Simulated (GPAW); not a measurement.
## YI3 monolayer: work function by functional and basis

Aim: the work function of both faces of YI3 monolayer, and its spread over functionals and bases. Where a layer proves gapped, the work function hangs on where the smearing puts the Fermi level, and the band edges take its place.

Method: GPAW, PAW setups; layer in a repeated cell with vacuum, relaxation of atoms and in-plane cell, in the first sound run; inputs show where later runs differ, in GPAW 26.7.0.

## (1) Starting point

The cell holds 8 atoms: 6 I and 2 Y. Cell: a = 8.093 Å, b = 8.093 Å, c = 21.690 Å, α = 90.0°, β = 90.0°, γ = 120.0°. Vacuum lies along c.

## (2) Relaxation

Forces are removed first; all later runs use this geometry.

Contents of run.py:

```python
import json
import numpy as np
from ase import Atoms
from ase.filters import FrechetCellFilter
from ase.optimize import BFGS
from gpaw import GPAW, PW

slab = Atoms(
    ['I', 'I', 'I', 'Y', 'Y', 'I', 'I', 'I'],
    positions=[
        [5.17920, 0.00000, 9.00000],
        [-2.58960, 4.48532, 9.00000],
        [1.45665, 2.52299, 9.00000],
        [-0.00000, 4.67221, 10.84509],
        [4.04625, 2.33610, 10.84509],
        [2.91330, 0.00000, 12.69018],
        [-1.45665, 2.52299, 12.69018],
        [2.58960, 4.48532, 12.69018]],
    cell=[[8.0925, 0.0, 0.0], [-4.04625, 7.00831, 0.0], [0.0, 0.0, 21.6902]],
    pbc=[True, True, True])

slab.calc = GPAW(mode=PW(600), xc='PBE', kpts={'size': (6, 6, 1), 'gamma': True},
                 occupations={'name': 'fermi-dirac', 'width': 0.05}, nbands='160%',
                 convergence={'density': 1e-05}, maxiter=200,
                 symmetry={'tolerance': 1e-3}, txt='slab.txt')
result = {}
# The in-plane cell is free; stress needs a cell that repeats along all three vectors
path = []
opt = BFGS(FrechetCellFilter(slab, mask=[1, 1, 0, 0, 0, 1]), maxstep=0.2)
opt.attach(lambda: path.append((slab.get_potential_energy(), slab.positions.tolist(), slab.get_forces().tolist())))
result['relaxed'] = bool(opt.run(fmax=0.02, steps=45))
result['path'] = path
result['cell'] = slab.cell.tolist()
print('in-plane lattice', slab.cell.cellpar().round(4)[[0, 1, 5]])
energy = slab.get_potential_energy()
fermi = slab.calc.get_fermi_level()
v = slab.calc.get_electrostatic_potential().mean((0, 1)) - fermi
n = slab.calc.get_pseudo_density().mean((0, 1))
L = slab.cell[2, 2]
z = np.arange(len(v)) * L / len(v)
low, high = slab.positions[:, 2].min(), slab.positions[:, 2].max()
below, above = np.interp([low - 6.8, high + 6.8], z, v)
slopes = [np.interp(x, z, np.gradient(v, z)) for x in (low - 6.8, high + 6.8)]
eps = np.array([[slab.calc.get_eigenvalues(k, s) for k in range(len(slab.calc.get_ibz_k_points()))]
                for s in range(slab.calc.get_number_of_spins())]) - fermi
top, bottom = eps[eps < 0].max(), eps[eps > 0].min()
dipole = slab.get_dipole_moment()[2]
print(f'energy {energy:.4f} eV, Fermi level {fermi:.4f} eV, dipole {dipole:.5f} e A')
print(f'potential 6.8 A off the faces, from the Fermi level: lower {below:.4f} eV, upper {above:.4f} eV')
print(f'slope of the potential there: lower {slopes[0]:.5f}, upper {slopes[1]:.5f} eV/A')
print(f'nearest levels on the mesh: {top:.4f} and {bottom:.4f} eV')
print('magnetic moment', round(slab.get_magnetic_moment(), 3))
result.update(energy=energy, fermi=fermi, dipole=dipole, below=below, above=above, slopes=slopes, edges=[top, bottom],
              z=z.tolist(), v=v.tolist(), n=n.tolist(), positions=slab.positions.tolist(),
              forces=slab.get_forces(apply_constraint=False).tolist(), moments=slab.get_magnetic_moments().tolist())
json.dump(result, open('result.json', 'w'))
```

The run is started by

```console
> OMP_NUM_THREADS=1 OPENBLAS_NUM_THREADS=1 python run.py
```

Log:

```text
Step          Energy          fmax
BFGS:    0      -29.529530        0.900740
BFGS:    1      -29.593592        0.852763
BFGS:    2      -29.971497        0.245324
BFGS:    3      -29.990945        0.176276
BFGS:    4      -29.992328        0.149845
BFGS:    5      -29.994942        0.113193
BFGS:    6      -30.000821        0.121179
BFGS:    7      -30.010960        0.137044
BFGS:    8      -30.021629        0.102459
BFGS:    9      -30.026428        0.049251
BFGS:   10      -30.027385        0.033689
BFGS:   11      -30.027563        0.032503
BFGS:   12      -30.027820        0.031512
BFGS:   13      -30.028439        0.033597
BFGS:   14      -30.029748        0.052154
BFGS:   15      -30.031751        0.061543
BFGS:   16      -30.033619        0.045308
BFGS:   17      -30.034414        0.014290
in-plane lattice [  7.7085   7.7085 120.    ]
energy -30.0344 eV, Fermi level -2.4545 eV, dipole -0.00016 e A
potential 6.8 A off the faces, from the Fermi level: lower 5.0248 eV, upper 5.0254 eV
slope of the potential there: lower -0.00015, upper -0.00009 eV/A
nearest levels on the mesh: -1.6018 and 1.5455 eV
magnetic moment 0.0
```

Elapsed: 80 min, on 1 thread of Arm Neoverse V1, shared host; peak memory 1.4 GiB.

This step gave:

- dipole along the normal: -1.63e-4 e·Å
- levels nearest the Fermi level on the mesh: -1.602, 1.546 eV from the Fermi level

The electrostatic potential energy of an electron (without an applied field's), less the Fermi level, planar mean by z:

```tsv
z (Å)	electrostatic potential energy of an electron (without an applied field's), less the Fermi level, planar mean (eV)
0	5.03
1	5.03
2	5.02
3	5.02
4	5.02
5	5.02
6	5.02
7	4.93
8	3.14
9	-11.7
10	-1.33
11	-5.41
12	-3.61
13	-6.30
14	4.27
15	4.99
16	5.02
17	5.03
18	5.03
19	5.03
20	5.03
21	5.03
```

The pseudo valence density, planar mean oscillates, so the rows of the table below give means over windows of 1 Å about each position, cut where the curve ends. Its maxima inside the range that stand out by 2 % of the span (Å: e/Å³): 8.7: 0.221, 9.5: 0.250, 10.8: 0.362, 12.1: 0.250, 13.0: 0.221. Its minima: 9.0: 0.116, 10.1: 0.195, 11.6: 0.195, 12.7: 0.116.

Table of pseudo valence density, planar mean by z; means over each step:

```tsv
z (Å)	pseudo valence density, planar mean (e/Å³)
5	1.7e-5
6	3.5e-4
7	0.00702
8	0.0993
9	0.178
10	0.225
11	0.297
12	0.213
13	0.172
14	0.0492
15	0.00280
16	1.4e-4
17	6.6e-6
```

The relaxation lowered the energy of the cell by 0.505 eV (energies extrapolated to zero smearing; the optimiser's log prints free energies). The largest force left on a free atom is 0.0082 eV/Å.

## (3) Plane waves, PBE

The work function is the vacuum plateau of the electrostatic potential less the Fermi level; a dipole layer lets the two faces have plateaus of their own.

This step: GPAW, PAW setups; slab in vacuum (GPAW 26.7.0).

The cell differs from the one that the last finished run ended in (c 21.690 → 21.532 Å).

Contents of run.py:

```python
import json
import numpy as np
from ase import Atoms
from gpaw import GPAW, PW

slab = Atoms(
    ['I', 'I', 'I', 'Y', 'Y', 'I', 'I', 'I'],
    positions=[
        [4.95142, 0.00000, 9.00000],
        [-2.47571, 4.28806, 9.00000],
        [1.37853, 2.38769, 9.00000],
        [-0.00000, 4.45050, 10.76608],
        [3.85424, 2.22525, 10.76608],
        [2.75707, 0.00000, 12.53216],
        [-1.37853, 2.38769, 12.53216],
        [2.47571, 4.28806, 12.53216]],
    cell=[[7.70849, 0.0, 0.0], [-3.85424, 6.67575, 0.0], [0.0, 0.0, 21.5322]],
    pbc=[True, True, False])

slab.calc = GPAW(mode=PW(400), xc='PBE', kpts={'size': (6, 6, 1), 'gamma': True},
                 occupations={'name': 'fermi-dirac', 'width': 0.05}, nbands='160%',
                 convergence={'density': 1e-05}, maxiter=200,
                 poissonsolver={'dipolelayer': 'xy'},
                 symmetry={'tolerance': 1e-3}, txt='slab.txt')
result = {}
energy = slab.get_potential_energy()
fermi = slab.calc.get_fermi_level()
v = slab.calc.get_electrostatic_potential().mean((0, 1)) - fermi
n = slab.calc.get_pseudo_density().mean((0, 1))
L = slab.cell[2, 2]
z = np.arange(len(v)) * L / len(v)
low, high = slab.positions[:, 2].min(), slab.positions[:, 2].max()
below, above = np.interp([low - 6.8, high + 6.8], z, v)
slopes = [np.interp(x, z, np.gradient(v, z)) for x in (low - 6.8, high + 6.8)]
eps = np.array([[slab.calc.get_eigenvalues(k, s) for k in range(len(slab.calc.get_ibz_k_points()))]
                for s in range(slab.calc.get_number_of_spins())]) - fermi
top, bottom = eps[eps < 0].max(), eps[eps > 0].min()
dipole = slab.get_dipole_moment()[2]
print(f'energy {energy:.4f} eV, Fermi level {fermi:.4f} eV, dipole {dipole:.5f} e A')
print(f'potential 6.8 A off the faces, from the Fermi level: lower {below:.4f} eV, upper {above:.4f} eV')
print(f'slope of the potential there: lower {slopes[0]:.5f}, upper {slopes[1]:.5f} eV/A')
print(f'nearest levels on the mesh: {top:.4f} and {bottom:.4f} eV')
print('magnetic moment', round(slab.get_magnetic_moment(), 3))
result.update(energy=energy, fermi=fermi, dipole=dipole, below=below, above=above, slopes=slopes, edges=[top, bottom],
              z=z.tolist(), v=v.tolist(), n=n.tolist(), positions=slab.positions.tolist(),
              forces=slab.get_forces(apply_constraint=False).tolist(), moments=slab.get_magnetic_moments().tolist())
json.dump(result, open('result.json', 'w'))
```

Log:

```text
energy -29.9923 eV, Fermi level -2.3116 eV, dipole -0.00090 e A
potential 6.8 A off the faces, from the Fermi level: lower 4.8984 eV, upper 4.9036 eV
slope of the potential there: lower -0.00004, upper 0.00004 eV/A
nearest levels on the mesh: -1.7258 and 1.4210 eV
magnetic moment 0.0
```

It took 2.6 min on 1 thread; peak memory 0.53 GiB.

This step gave:

| Quantity | Value |
| --- | --- |
| dipole along the normal | -9.04e-4 e·Å |
| levels nearest the Fermi level on the mesh | -1.726, 1.421 eV from the Fermi level |
| upper work function | 4.904 eV |
| lower work function | 4.898 eV |
| upper ionisation energy | 6.629 eV |

Electrostatic potential energy of an electron (without an applied field's), less the Fermi level, planar mean against z:

z (Å), electrostatic potential energy of an electron (without an applied field's), less the Fermi level, planar mean (eV) and a bar from the least value:
```
      0.0        4.9 ##############################
      0.5        4.9 ##############################
      1.0        4.9 ##############################
      1.5        4.9 ##############################
      2.0        4.9 ##############################
      2.5        4.9 ##############################
      3.0        4.9 ##############################
      3.5        4.9 ##############################
      4.0        4.9 ##############################
      4.5        4.9 ##############################
      5.0        4.9 ##############################
      5.5        4.9 ##############################
      6.0        4.9 ##############################
      6.5        4.9 ##############################
      7.0        4.8 ##############################
      7.5        4.4 #############################
      8.0        2.5 ##########################
      8.5       -4.1 ##############
      9.0      -12.1 
      9.5       -5.4 ############
     10.0       -1.4 ###################
     10.5       -4.7 #############
     11.0       -5.0 #############
     11.5       -1.5 ###################
     12.0       -4.9 #############
     12.5      -12.2 
     13.0       -4.7 #############
     13.5        2.3 #########################
     14.0        4.3 #############################
     14.5        4.8 ##############################
     15.0        4.9 ##############################
     15.5        4.9 ##############################
     16.0        4.9 ##############################
     16.5        4.9 ##############################
     17.0        4.9 ##############################
     17.5        4.9 ##############################
     18.0        4.9 ##############################
     18.5        4.9 ##############################
     19.0        4.9 ##############################
     19.5        4.9 ##############################
     20.0        4.9 ##############################
     20.5        4.9 ##############################
     21.0        4.9 ##############################
```

The pseudo valence density, planar mean oscillates, so the rows of the table below give means over windows of 1 Å about each position, cut where the curve ends. Its maxima inside the range that stand out by 2 % of the span (Å: e/Å³): 8.6: 0.218, 9.5: 0.251, 10.8: 0.370, 12.1: 0.251, 12.9: 0.218. Its minima: 9.0: 0.117, 10.1: 0.198, 11.4: 0.198, 12.5: 0.117.

Table of pseudo valence density, planar mean by z; means over each step:

```tsv
z (Å)	pseudo valence density, planar mean (e/Å³)
5	2.2e-5
6	4.5e-4
7	0.00897
8	0.115
9	0.179
10	0.230
11	0.290
12	0.207
13	0.171
14	0.0411
15	0.00226
16	1.1e-4
17	5.5e-6
```

The layer is gapped, so the Fermi level lies somewhere inside the gap, set by smearing and numerics, and these work functions are no property of the material; the band edges below the vacuum level are. The potential is flat to 3.5e-5 eV/Å where it is read, so the vacuum is wide enough.

## (4) Self-consistent run: xc = "revPBE"

The same geometry under revPBE, to see how far the functional moves the levels against the vacuum.

Changes to run.py since step 3:

```diff
@@ -19,3 +19,3 @@
 
-slab.calc = GPAW(mode=PW(400), xc='PBE', kpts={'size': (6, 6, 1), 'gamma': True},
+slab.calc = GPAW(mode=PW(400), xc='revPBE', kpts={'size': (6, 6, 1), 'gamma': True},
                  occupations={'name': 'fermi-dirac', 'width': 0.05}, nbands='160%',
```

Log:

```text
energy -28.3908 eV, Fermi level -2.2488 eV, dipole -0.00090 e A
potential 6.8 A off the faces, from the Fermi level: lower 4.8347 eV, upper 4.8398 eV
slope of the potential there: lower -0.00003, upper 0.00004 eV/A
nearest levels on the mesh: -1.7252 and 1.4843 eV
magnetic moment 0.0
```

Wall time 2.6 min (1 thread); peak memory 0.53 GiB.

This step gave:

* dipole along the normal: -9.05e-4 e·Å
* levels nearest the Fermi level on the mesh: -1.725, 1.484 eV from the Fermi level
* upper work function: 4.840 eV
* lower work function: 4.835 eV
* upper ionisation energy: 6.565 eV

The electrostatic potential energy of an electron (without an applied field's), less the Fermi level, planar mean by z:

```tsv
z (Å)	electrostatic potential energy of an electron (without an applied field's), less the Fermi level, planar mean (eV)
0	4.84
1	4.83
2	4.83
3	4.83
4	4.83
5	4.83
6	4.83
7	4.71
8	2.46
9	-12.2
10	-1.49
11	-5.08
12	-4.97
13	-4.79
14	4.25
15	4.81
16	4.84
17	4.84
18	4.84
19	4.84
20	4.84
21	4.84
```

The pseudo valence density, planar mean oscillates, so the rows of the table below give means over windows of 1 Å about each position, cut where the curve ends. Its maxima inside the range that stand out by 2 % of the span (Å: e/Å³): 8.6: 0.218, 9.5: 0.251, 10.8: 0.370, 12.1: 0.251, 12.9: 0.218. Its minima: 9.0: 0.117, 10.1: 0.198, 11.4: 0.198, 12.5: 0.117.

Table of pseudo valence density, planar mean by z; means over each step:

```tsv
z (Å)	pseudo valence density, planar mean (e/Å³)
5	2.3e-5
6	4.5e-4
7	0.00890
8	0.115
9	0.179
10	0.230
11	0.289
12	0.207
13	0.171
14	0.0410
15	0.00223
16	1.1e-4
17	5.8e-6
```

Force by atom:

```tsv
atom	x (eV/Å)	y (eV/Å)	z (eV/Å)	size
I1	0.040	0.000	-0.111	0.118
I2	-0.020	0.034	-0.111	0.118
I3	-0.020	-0.034	-0.111	0.118
Y4	0.000	0.000	0.000	0.000
Y5	0.000	0.000	0.000	0.000
I6	-0.040	0.000	0.111	0.118
I7	0.020	-0.034	0.111	0.118
I8	0.020	0.034	0.111	0.118
```

The highest filled level lies 1.73 eV under the Fermi level, so the ionisation energy from the upper face is 4.840 + 1.73 = 6.565 eV, against 6.629 eV in the base run.

## (5) Self-consistent run: xc = "vdW-DF2"

The same geometry under vdW-DF2, to see how far the functional moves the levels against the vacuum (the van der Waals functionals take revPBE setups).

Changes to run.py since step 4:

```diff
@@ -19,3 +19,3 @@
 
-slab.calc = GPAW(mode=PW(400), xc='revPBE', kpts={'size': (6, 6, 1), 'gamma': True},
+slab.calc = GPAW(mode=PW(400), xc='vdW-DF2', kpts={'size': (6, 6, 1), 'gamma': True},
                  occupations={'name': 'fermi-dirac', 'width': 0.05}, nbands='160%',
```

Log:

```text
energy -813.8924 eV, Fermi level -2.3082 eV, dipole -0.00091 e A
potential 6.8 A off the faces, from the Fermi level: lower 4.9784 eV, upper 4.9836 eV
slope of the potential there: lower -0.00004, upper 0.00004 eV/A
nearest levels on the mesh: -1.9175 and 1.1749 eV
magnetic moment 0.0
```

The job ended after 3 min (1 thread; peak memory 1.1 GiB).

This step gave:

```yaml
dipole_along_the_normal: -9.06e-4 e·Å
levels_nearest_the_fermi_level_on_the_mesh: -1.917, 1.175 eV from the Fermi level
upper_work_function: 4.984 eV
lower_work_function: 4.978 eV
upper_ionisation_energy: 6.901 eV
```

The highest filled level lies 1.92 eV under the Fermi level, so the ionisation energy from the upper face is 4.984 + 1.92 = 6.901 eV, against 6.629 eV in the base run.

## (6) Self-consistent run: xc = "RPBE"

The same geometry under RPBE, to see how far the functional moves the levels against the vacuum.

Changes to run.py since step 5:

```diff
@@ -19,3 +19,3 @@
 
-slab.calc = GPAW(mode=PW(400), xc='vdW-DF2', kpts={'size': (6, 6, 1), 'gamma': True},
+slab.calc = GPAW(mode=PW(400), xc='RPBE', kpts={'size': (6, 6, 1), 'gamma': True},
                  occupations={'name': 'fermi-dirac', 'width': 0.05}, nbands='160%',
```

Log:

```text
energy -28.2832 eV, Fermi level -2.2388 eV, dipole -0.00090 e A
potential 6.8 A off the faces, from the Fermi level: lower 4.8333 eV, upper 4.8384 eV
slope of the potential there: lower -0.00003, upper 0.00003 eV/A
nearest levels on the mesh: -1.7348 and 1.4899 eV
magnetic moment 0.0
```

The job ended after 2.6 min (1 thread; peak memory 0.53 GiB).

This step gave:

* dipole along the normal: -9.05e-4 e·Å
* levels nearest the Fermi level on the mesh: -1.735, 1.490 eV from the Fermi level
* upper work function: 4.838 eV
* lower work function: 4.833 eV
* upper ionisation energy: 6.573 eV

The electrostatic potential energy of an electron (without an applied field's), less the Fermi level, planar mean by z:

```tsv
z (Å)	electrostatic potential energy of an electron (without an applied field's), less the Fermi level, planar mean (eV)
0	4.84
1	4.83
2	4.83
3	4.83
4	4.83
5	4.83
6	4.83
7	4.71
8	2.44
9	-12.2
10	-1.53
11	-5.11
12	-5.00
13	-4.81
14	4.24
15	4.81
16	4.84
17	4.84
18	4.84
19	4.84
20	4.84
21	4.84
```

The highest filled level lies 1.73 eV under the Fermi level, so the ionisation energy from the upper face is 4.838 + 1.73 = 6.573 eV, against 6.629 eV in the base run.

## (7) Self-consistent run: xc = "LDA"

The same geometry under LDA, to see how far the functional moves the levels against the vacuum.

Changes to run.py since step 6:

```diff
@@ -19,3 +19,3 @@
 
-slab.calc = GPAW(mode=PW(400), xc='RPBE', kpts={'size': (6, 6, 1), 'gamma': True},
+slab.calc = GPAW(mode=PW(400), xc='LDA', kpts={'size': (6, 6, 1), 'gamma': True},
                  occupations={'name': 'fermi-dirac', 'width': 0.05}, nbands='160%',
```

Log:

```text
energy -33.1561 eV, Fermi level -2.5305 eV, dipole -0.00090 e A
potential 6.8 A off the faces, from the Fermi level: lower 5.1027 eV, upper 5.1079 eV
slope of the potential there: lower -0.00004, upper 0.00004 eV/A
nearest levels on the mesh: -1.7153 and 1.3111 eV
magnetic moment 0.0
```

Wall time 2.5 min (1 thread); peak memory 0.52 GiB.

Numbers from this step:

| Item | Value |
| --- | --- |
| dipole along the normal | -9.01e-4 e·Å |
| levels nearest the Fermi level on the mesh | -1.715, 1.311 eV from the Fermi level |
| upper work function | 5.108 eV |
| lower work function | 5.103 eV |
| upper ionisation energy | 6.823 eV |

The electrostatic potential energy of an electron (without an applied field's), less the Fermi level, planar mean by z:

```tsv
z (Å)	electrostatic potential energy of an electron (without an applied field's), less the Fermi level, planar mean (eV)
0	5.11
1	5.10
2	5.10
3	5.10
4	5.10
5	5.10
6	5.10
7	4.99
8	2.73
9	-11.9
10	-1.15
11	-4.71
12	-4.63
13	-4.50
14	4.52
15	5.08
16	5.11
17	5.11
18	5.11
19	5.11
20	5.11
21	5.11
```

The highest filled level lies 1.72 eV under the Fermi level, so the ionisation energy from the upper face is 5.108 + 1.72 = 6.823 eV, against 6.629 eV in the base run.

## (8) OptPBE vdW: xc = "optPBE-vdW"

The same geometry under optPBE-vdW, to see how far the functional moves the levels against the vacuum (the van der Waals functionals take revPBE setups).

Changes to run.py since step 7:

```diff
@@ -19,3 +19,3 @@
 
-slab.calc = GPAW(mode=PW(400), xc='LDA', kpts={'size': (6, 6, 1), 'gamma': True},
+slab.calc = GPAW(mode=PW(400), xc='optPBE-vdW', kpts={'size': (6, 6, 1), 'gamma': True},
                  occupations={'name': 'fermi-dirac', 'width': 0.05}, nbands='160%',
```

Log:

```text
energy -146.3421 eV, Fermi level -2.3710 eV, dipole -0.00090 e A
potential 6.8 A off the faces, from the Fermi level: lower 4.9979 eV, upper 5.0031 eV
slope of the potential there: lower -0.00003, upper 0.00003 eV/A
nearest levels on the mesh: -1.8112 and 1.3554 eV
magnetic moment 0.0
```

Elapsed: 3 min, on 1 thread; peak memory 1.1 GiB.

Numbers from this step:

```yaml
dipole_along_the_normal: -9.05e-4 e·Å
levels_nearest_the_fermi_level_on_the_mesh: -1.811, 1.355 eV from the Fermi level
upper_work_function: 5.003 eV
lower_work_function: 4.998 eV
upper_ionisation_energy: 6.814 eV
```

The highest filled level lies 1.81 eV under the Fermi level, so the ionisation energy from the upper face is 5.003 + 1.81 = 6.814 eV, against 6.629 eV in the base run.

[end of part 1 of 2]

[Logs are printed without paths, hosts, clocks, repeated set-up lines and the standing remarks that a program may print on its own settings, such as how far it seeks lower states.]

[Hosts, paths, dates, database ids (printed as entryN), source tags and the programs' standing remarks are cut or masked in the printed files.]
